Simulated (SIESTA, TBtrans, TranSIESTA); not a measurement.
# Transport through 3 Ge atoms in a Mo chain (relaxed at zero bias, lead layers held), part 3 of 6

Wanted: T(E) and the current-voltage curve of 3 Ge atoms in a Mo chain (relaxed at zero bias, lead layers held). The current runs along the third cell vector; the first and last atoms are layers of the leads.

SIESTA 5.4.2, TranSIESTA 5.4.2 and TBtrans 5.4.2; PBE, numerical atomic orbitals (SZP), PseudoDojo norm-conserving files converted to PSML; Green functions with half-infinite leads (the session's first sound run).

So far, transmission at the Fermi level: step 5 (transmission at zero bias) 2.00. Also open channels of the lead: step 5 6.00.

## 6. Self-consistent junction under bias, case first run, bias 0.25 V

This step: PBE, numerical atomic orbitals (SZP), PseudoDojo norm-conserving files converted to PSML; open system by non-equilibrium Green functions (TranSIESTA 5.4.2).

The lower lead's level is set to +0.125 eV and the upper one's to -0.125 eV. The run starts from the density of the voltage before, since a large jump in bias often fails to converge.

DEV.fdf

```
SystemLabel DEV
NumberOfAtoms 15
NumberOfSpecies 2
%block ChemicalSpeciesLabel
  1 42 Mo
  2 32 Ge
%endblock ChemicalSpeciesLabel
LatticeConstant 1.0 Ang
%block LatticeVectors
  9.000000 0.000000 0.000000
  0.000000 9.000000 0.000000
  0.000000 0.000000 34.023000
%endblock LatticeVectors
AtomicCoordinatesFormat Ang
%block AtomicCoordinatesAndAtomicSpecies
  4.500000 4.500000 1.125000 1
  4.500000 4.500000 3.375000 1
  4.500000 4.500000 5.625000 1
  4.500000 4.500000 7.875000 1
  4.500000 4.500000 10.345305 1
  4.500000 4.500000 12.333654 1
  4.500000 4.500000 14.793521 2
  4.500000 4.500000 17.011525 2
  4.500000 4.500000 19.229517 2
  4.500000 4.500000 21.689342 1
  4.500000 4.500000 23.677713 1
  4.500000 4.500000 26.148000 1
  4.500000 4.500000 28.398000 1
  4.500000 4.500000 30.648000 1
  4.500000 4.500000 32.898000 1
%endblock AtomicCoordinatesAndAtomicSpecies
XC.Functional GGA
XC.Authors PBE
PAO.BasisSize SZP
PAO.EnergyShift 0.01 Ry
PAO.SplitNorm 0.15
Mesh.Cutoff 300 Ry
ElectronicTemperature 300 K
Spin non-polarized
MaxSCFIterations 120
SCF.MustConverge true
SCF.DM.Tolerance 0.002
SCF.H.Tolerance 0.03 eV
TS.SCF.DM.Tolerance 0.0001
TS.SCF.H.Tolerance 3.675e-04 Ry
SCF.Mixer.Method Pulay
SCF.Mixer.Weight 0.1
SCF.Mixer.History 4
WriteMullikenPop 1
%block kgrid.MonkhorstPack
  1 0 0 0.0
  0 1 0 0.0
  0 0 5 0.0
%endblock kgrid.MonkhorstPack
%block TS.Elecs
  Left
  Right
%endblock TS.Elecs
%block TS.Elec.Left
  HS ELEC.TSHS
  DM-init bulk
  chemical-potential Left
  semi-inf-direction -A3
  electrode-position 1
  bulk true
  Eta 0.0001 eV
  Out-of-core true
  tbt.Out-of-core false
%endblock TS.Elec.Left
%block TS.Elec.Right
  HS ELEC.TSHS
  DM-init bulk
  chemical-potential Right
  semi-inf-direction +A3
  electrode-position end -1
  bulk true
  Eta 0.0001 eV
  Out-of-core true
  tbt.Out-of-core false
%endblock TS.Elec.Right
%block TS.ChemPots
  Left
  Right
%endblock TS.ChemPots
%block TS.ChemPot.Left
  mu V/2
  contour.eq
    begin
      C-Left
      T-Left
    end
%endblock TS.ChemPot.Left
%block TS.Contour.C-Left
  part circle
  from -80.0 eV + V/2 to -10 kT + V/2
  points 40
  method g-legendre
%endblock TS.Contour.C-Left
%block TS.Contour.T-Left
  part tail
  from prev to inf
  points 10
  method g-fermi
%endblock TS.Contour.T-Left
%block TS.ChemPot.Right
  mu -V/2
  contour.eq
    begin
      C-Right
      T-Right
    end
%endblock TS.ChemPot.Right
%block TS.Contour.C-Right
  part circle
  from -80.0 eV - V/2 to -10 kT - V/2
  points 40
  method g-legendre
%endblock TS.Contour.C-Right
%block TS.Contour.T-Right
  part tail
  from prev to inf
  points 10
  method g-fermi
%endblock TS.Contour.T-Right
TS.Elecs.Neglect.Principal true
TS.Contours.Eq.Pole 2.5 eV
%block TS.Contours.nEq
  neq
%endblock TS.Contours.nEq
%block TS.Contour.nEq.neq
  part line
  from -|V|/2 - 5 kT to |V|/2 + 5 kT
  delta 0.02 eV
  method mid-rule
%endblock TS.Contour.nEq.neq
SaveElectrostaticPotential true
DM.UseSaveDM true
SolutionMethod transiesta
TS.Voltage 0.25 eV
TS.SCF.dQ.Converge false
TS.Contours.nEq.Eta 0.005 eV
```

Launch:

```bash
> OMP_NUM_THREADS=1 mpirun -n 4 siesta DEV.fdf > main.scf0.25.out
```

The log of the run:

```text
[set-up: chosen lines alone; mixer, timer, moment and ruler lines and repeats of a warning are left out throughout]
                           *  WELCOME TO SIESTA  *
reinit: Reading from file DEV.fdf
reinit: System Label: DEV
Semicore shell(s) with  8 electrons included in the valence for Mo
Semicore shell(s) with 10 electrons included in the valence for Ge
# WARNING: This information might be incomplete!
siesta: System type = chain
initatomlists: Number of atoms, orbitals, and projectors:     15   198   270
redata: Spin configuration                          = none
redata: Mesh Cutoff                                 =   300.0000 Ry
redata: Max. number of SCF Iter                     =      120
Total number of electrons:   210.000000
siesta: k-grid: Number of k-points = 3
ts: Voltage                                         =    0.2500 Volts
ts: Electronic temperature                          =  300.000000 K
ts: Solution method                                 =    BTD
ts:           >> Electrodes <<
ts: >> Left
ts:   Semi-infinite direction for electrode         = negative wrt. E3
ts:   Chemical shift                                =    0.125000 eV
ts:   Electronic temperature                        =  300.000000 K
ts:   Bulk H, S in electrode region                 =    T
ts: >> Right
ts:   Semi-infinite direction for electrode         = positive wrt. E3
ts:   Chemical shift                                =   -0.125000 eV
ts:   Electronic temperature                        =  300.000000 K
ts:   Bulk H, S in electrode region                 =    T
ts:            >> Residual contour <<
ts:    Number of poles                              =   16
ts:    Number of poles                              =   16
ts:          >> Equilibrium contour <<
ts:         >> non-Equilibrium contour <<
 Left principal cell is perfect!
 Right principal cell is perfect!
Attempting to read DM, EDM from TSDE file... Succeeded...
                     *  WELCOME TO TRANSIESTA  *
InitMesh: MESH = 96 x 96 x 360 = 3317760
InitMesh: Mesh cutoff (required, used) =   300.000   309.430 Ry
[...]
transiesta: Charge distribution, target =    210.00000
Total charge                  [Q]  :    209.71888
Device                        [D]  :    100.68471
Left                          [E1] :    55.16263
Left                 / device [C1] :    -1.06429
Right                         [E2] :    55.16263
Right                / device [C2] :    -1.06417
Other                         [O]  :      0.83737
Excess charge                [dQ]  : -2.81119E-01
ts-q:         D        E1        C1        E2        C2         dQ
ts-q:   100.780    55.163    -0.661    55.163    -1.613 -0.331E+00
[...]
iscf     Eharris(eV)        E_KS(eV)     FreeEng(eV)     dDmax    Ef(eV) dHmax(eV)
ts-scf:    1   -36873.331328   -36878.228971   -36878.228971  0.214412 -4.017574  4.913309
ts-q:   103.046    55.163    -7.818    55.163     0.460 -0.315E+01
ts-scf:    2   -36324.320909   -36688.238452   -36688.238452  2.815451 -4.017574 55.204929
ts-q:   100.561    55.163    -0.328    55.163    -0.282  0.111E+01
ts-scf:    3   -36961.792601   -36900.496155   -36900.496155  2.940774 -4.017574  8.564126
ts-q:   100.509    55.163    -0.747    55.163    -0.943 -0.185E-01
ts-scf:    4   -36871.988404   -36887.288682   -36887.288682  0.251844 -4.017574  2.167912
ts-q:   100.631    55.163    -0.856    55.163    -1.012 -0.751E-01
ts-scf:    5   -36883.226049   -36885.293445   -36885.293445  0.041251 -4.017574  1.395207
ts-q:   100.657    55.163    -1.014    55.163    -1.062 -0.256E+00
ts-scf:    6   -36879.211500   -36882.308202   -36882.308202  0.058903 -4.017574  0.234084
ts-q:   100.689    55.163    -1.031    55.163    -1.108 -0.288E+00
ts-scf:    7   -36880.532901   -36881.432161   -36881.432161  0.017507 -4.017574  0.204983
ts-q:   100.688    55.163    -1.039    55.163    -1.088 -0.277E+00
ts-scf:    8   -36881.730809   -36881.581027   -36881.581027  0.007873 -4.017574  0.033650
ts-q:   100.685    55.163    -1.036    55.163    -1.087 -0.276E+00
ts-scf:    9   -36881.601884   -36881.591441   -36881.591441  0.001261 -4.017574  0.039165
ts-q:   100.685    55.163    -1.048    55.163    -1.088 -0.288E+00
ts-scf:   10   -36881.211230   -36881.403069   -36881.403069  0.004343 -4.017574  0.092098
ts-q:   100.689    55.163    -1.041    55.163    -1.089 -0.279E+00
ts-scf:   11   -36881.582835   -36881.492038   -36881.492038  0.002585 -4.017574  0.017902
ts-q:   100.686    55.163    -1.040    55.163    -1.084 -0.275E+00
[... further lines left out ...]
ts-q:   100.687    55.163    -1.040    55.163    -1.086 -0.277E+00
ts-scf:   15   -36881.495783   -36881.502226   -36881.502226  0.000464 -4.017574  0.014998
ts-q:   100.685    55.163    -1.040    55.163    -1.086 -0.279E+00
ts-scf:   16   -36881.516682   -36881.509616   -36881.509616  0.000230 -4.017574  0.022675
ts-q:   100.689    55.163    -1.046    55.163    -1.095 -0.289E+00
ts-scf:   17   -36881.086518   -36881.299927   -36881.299927  0.003400 -4.017574  0.072371
ts-q:   100.686    55.163    -1.042    55.163    -1.086 -0.279E+00
ts-scf:   18   -36881.643288   -36881.470123   -36881.470123  0.003698 -4.017574  0.020806
ts-q:   100.685    55.163    -1.040    55.163    -1.086 -0.278E+00
ts-scf:   19   -36881.521401   -36881.495709   -36881.495709  0.000857 -4.017574  0.013181
ts-q:   100.685    55.163    -1.041    55.163    -1.086 -0.279E+00
ts-scf:   20   -36881.468014   -36881.481948   -36881.481948  0.000248 -4.017574  0.012991
ts-q:   100.686    55.163    -1.040    55.163    -1.086 -0.279E+00
ts-scf:   21   -36881.470559   -36881.476253   -36881.476253  0.000213 -4.017574  0.011470
ts-q:   100.684    55.163    -1.041    55.163    -1.087 -0.281E+00
ts-scf:   22   -36881.396774   -36881.436899   -36881.436899  0.000406 -4.017574  0.014051
ts-q:   100.684    55.163    -1.041    55.163    -1.086 -0.280E+00
ts-scf:   23   -36881.474444   -36881.455466   -36881.455466  0.000501 -4.017574  0.004328
ts-q:   100.684    55.163    -1.042    55.163    -1.086 -0.281E+00
ts-scf:   24   -36881.404727   -36881.430275   -36881.430275  0.000240 -4.017574  0.004713
ts-q:   100.684    55.163    -1.041    55.163    -1.086 -0.280E+00
ts-scf:   25   -36881.457190   -36881.443648   -36881.443648  0.000163 -4.017574  0.001893
ts-q:   100.684    55.163    -1.041    55.163    -1.086 -0.281E+00
ts-scf:   26   -36881.442495   -36881.443100   -36881.443100  0.000099 -4.017574  0.002745
SCF Convergence by DM+H criterion
max |DM_out - DM_in|         :     0.0000994361
max |H_out - H_in|      (eV) :     0.0027453369
     Q(TS) - Q(dev)          :    -0.2806111669
SCF cycle converged after 26 iterations
[...]
siesta: E_KS(eV) =           -30129.8643
[...]
Max   25.440271    constrained
[...]
Max   25.440271    constrained
[...]
transiesta: Charge distribution, target =    210.00000
Total charge                  [Q]  :    209.71939
Device                        [D]  :    100.68375
Left                          [E1] :    55.16263
Left                 / device [C1] :    -1.04124
Right                         [E2] :    55.16263
Right                / device [C2] :    -1.08575
Other                         [O]  :      0.83737
Excess charge                [dQ]  : -2.80611E-01
[...]
siesta: Final energy (eV):
siesta:  Band Struct. =   -5771.474957
siesta:       Kinetic =   12949.170028
siesta:       Hartree =   23492.837821
siesta:         Edftu =       0.000000
siesta:       Eso     =       0.000000
siesta:    Ext. field =       0.000000
siesta:         Exch. =   -4796.810578
siesta:         Corr. =    -332.247599
siesta:     Bulk bias =       0.000000
siesta:   Exch.-corr. =   -5129.058177
siesta:  Ion-electron =  -61054.421686
siesta:       Ion-ion =    -388.392296
siesta:       Ekinion =       0.000000
siesta: D3 dispersion =       0.000000
siesta:         Total =  -30129.864310
ts:         E-dN  =      -0.161214
ts:     Band Stru =   -2567.994094
ts:       Kinetic =    8037.362925
ts:      Ion-elec =  -62894.193373
ts:         Total =  -36881.443100
siesta:         Fermi =      -4.017574
siesta: Atomic forces (eV/Ang):
siesta:      1    0.000000    0.000000   -0.088239
siesta:      2    0.000000   -0.000000   -0.017121
siesta:      3    0.000000    0.000000   -4.664920
siesta:      4   -0.000000   -0.000000  -23.118580
siesta:      5   -0.000000   -0.000000   24.381685
siesta:      6    0.000000    0.000000    3.258231
siesta:      7    0.000000    0.000000   -1.842751
siesta:      8    0.000000   -0.000000    0.090473
siesta:      9   -0.000000    0.000000    1.776315
siesta:     10   -0.000000    0.000000   -3.245378
siesta:     11    0.000000   -0.000000  -25.440271
siesta:     12    0.000000   -0.000000   24.286052
siesta:     13   -0.000000   -0.000000    4.611766
siesta:     14    0.000000    0.000000    0.025785
siesta:     15   -0.000000    0.000000   -0.131872
siesta: ----------------------------------------
siesta:    Tot    0.000000    0.000000   -0.118823
[...]
WARNING: BASIS_ENTHALPY and BASIS_HARRIS_ENTHALPY files are deprecated. They will be removed in future releases.
[...]
Mulliken Atomic Populations:
Atom #   charge [q] valence [e]  Species
     1    -0.000000   14.000000  Mo
     2     0.000145   13.999855  Mo
     3     0.105843   13.894157  Mo
     4     0.833318   13.166682  Mo
     5    -0.969399   14.969399  Mo
     6     0.253072   13.746928  Mo
     7    -0.065826   14.065826  Ge
     8    -0.038991   14.038991  Ge
     9    -0.069649   14.069649  Ge
    10     0.262326   13.737674  Mo
    11    -0.991790   14.991790  Mo
    12     0.853604   13.146396  Mo
    13     0.107809   13.892191  Mo
    14     0.000148   13.999852  Mo
    15     0.000000   14.000000  Mo
--------------------
 Total     0.280611
[...]
dhscf: Vacuum level (max, mean) =    0.612439   -0.083788 eV
[...]
Job completed
Job completed
```

The job ended after 27 s (4 MPI ranks of Arm Neoverse V1, shared host; peak memory 1.2 GiB).

Electrostatic, mean over the points within 1.5 Å of the atoms' projections. Table of potential energy less that at 0 V, bias 0.25 V by z:

z (Å), potential energy less that at 0 V, bias 0.25 V (eV) and a bar from the least value:
```
        0      0.125 ############################
        1      0.122 ###########################
        2      0.120 ###########################
        3      0.118 ###########################
        4      0.116 ###########################
        5      0.115 ###########################
        6      0.116 ###########################
        7      0.122 ###########################
        8      0.119 ###########################
        9      0.149 ##############################
       10      0.102 #########################
       11      0.066 ######################
       12      0.093 #########################
       13      0.039 ###################
       14      0.004 ################
       15     -0.003 ###############
       16     -0.006 ###############
       17      0.002 ################
       18      0.013 #################
       19      0.016 #################
       20     -0.011 ##############
       21     -0.052 ##########
       22     -0.091 #######
       23     -0.055 ##########
       24     -0.104 #####
       25     -0.158 
       26     -0.125 ###
       27     -0.124 ###
       28     -0.117 ####
       29     -0.115 ####
       30     -0.116 ####
       31     -0.118 ####
       32     -0.120 ####
       33     -0.123 ###
```

The open region is not held to a fixed charge; it ends 0.28 electron under neutrality, which is much: levels can be shifted.

## 7. Transmission and current under bias, case first run, bias 0.25 V

This step: PBE, numerical atomic orbitals (SZP), PseudoDojo norm-conserving files converted to PSML; open system by non-equilibrium Green functions (TBtrans 5.4.2).

The transmission is formed anew from the Hamiltonian under bias, and the current is its integral weighted by the difference of the leads' Fermi functions.

TBT.fdf

```
TS.Voltage 0.25 eV
%block TBT.k
  1 0 0 0.0
  0 1 0 0.0
  0 0 1 0.0
%endblock TBT.k
%block TBT.Contour.line
  from -2.0125 eV to 2.0125 eV
  delta 0.025 eV
  method mid-rule
%endblock TBT.Contour.line
TBT.T.Bulk true
TBT.DOS.Gf true
TBT.T.Eig 3
TBT.Elecs.Eta 0.0001 eV
TBT.DOS.A true
TBT.Current.Orb true
%include DEV.fdf
```

Launch:

```bash
> OMP_NUM_THREADS=1 mpirun -n 4 tbtrans TBT.fdf > main.tbt0.25.out
```

The log of the run:

```text
[set-up: chosen lines alone; mixer, timer, moment and ruler lines and repeats of a warning are left out throughout]
                           *  WELCOME TO TBtrans  *
reinit: Reading from file TBT.fdf
reinit: System Label: DEV
tbt: Number of transport k-points = 1
tbt: Electronic temperature (reference)             =  300.0000 K
tbt: Voltage                                        =    0.2500 Volts
tbt:           >> Electrodes <<
tbt: >> Left
tbt:   Chemical shift                               =    0.125000 eV
tbt:   Electronic temperature                       =  300.000000 K
tbt:   Electrode self-energy imaginary Eta          =  0.1000E-03 eV
tbt: >> Right
tbt:   Chemical shift                               =   -0.125000 eV
tbt:   Electronic temperature                       =  300.000000 K
tbt:   Electrode self-energy imaginary Eta          =  0.1000E-03 eV
ts:              >> TBtrans contour <<
 Left principal cell is perfect!
 Right principal cell is perfect!
Region (7): [A]-device
  [ 5 -- 11 ]
  [ 1 -- 4 ]
  [ 5 -- 7 ]
  [ 12 -- 15 ]
  [ 9 -- 11 ]
Region (3): [TRI] device region
tbt: [memory] sum of electrode and sparse: 764.102 kB
tbt: Estimated file size of DEV.TBT.nc: 4.066 MB
[...]
Currents (ensure entire Fermi function window):
Left -> Right, V [V] / I [A]: 0.250000     V / 0.186314E-04 A
Left -> Right, V [V] / P [W]: 0.250000     V / -.217055E-05 W
```

It took 1.4 s on 4 MPI ranks; peak memory 0.21 GiB.

This step gave:

* transmission at the Fermi level: 1.993
* current: 3.73e-5 A, both spins

One spin; bias 0.25 V. The transmission by energy, zero at the mean Fermi level:

energy (eV), transmission and a bar:
```
   -2.000       0.02 
   -1.900       0.04 
   -1.800       0.06 
   -1.700       0.09 #
   -1.600       0.12 #
   -1.500       0.16 ##
   -1.400       0.30 ###
   -1.300       0.79 #########
   -1.200       2.06 #######################
   -1.100       1.30 ##############
   -1.000       0.76 ########
   -0.900       0.57 ######
   -0.800       0.51 ######
   -0.700       0.50 #####
   -0.600       0.54 ######
   -0.500       0.63 #######
   -0.400       0.77 #########
   -0.300       0.99 ###########
   -0.200       1.29 ##############
   -0.100       1.66 ###################
    0.000       1.99 ######################
    0.100       2.13 ########################
    0.200       2.03 #######################
    0.300       1.83 ####################
    0.400       1.65 ##################
    0.500       1.58 ##################
    0.600       1.63 ##################
    0.700       1.70 ###################
    0.800       1.60 ##################
    0.900       1.38 ###############
    1.000       1.17 #############
    1.100       1.04 ############
    1.200       0.99 ###########
    1.300       1.01 ###########
    1.400       1.11 ############
    1.500       1.24 ##############
    1.600       1.36 ###############
    1.700       1.58 ##################
    1.800       2.67 ##############################
    1.900       1.08 ############
    2.000       0.86 ##########
```

The current is 37.3 μA for both spins, so I/V is 1.92 G0. TBtrans prints one spin, half of that. By hand: Landauer's sum over the window from -0.125 to 0.125 eV: T at five even points is 1.57, 1.80, 1.99, 2.11, 2.12, Simpson's rule gives a mean of 1.94, and I ≈ 77.48 µS × 1.94 × 0.25 V = 37.6 μA, with sharp Fermi edges.

(Continued in part 4 of 6.)

[Logs are printed without paths, hosts, clocks, repeated set-up lines and the standing remarks that a program may print on its own settings, such as how far it seeks lower states.]

[Hosts, paths, dates, database ids (printed as entryN), source tags and the programs' standing remarks are cut or masked in the printed files.]

[The hand estimate by Mott's formula is printed only where it lies within 25 % of the full integral.]
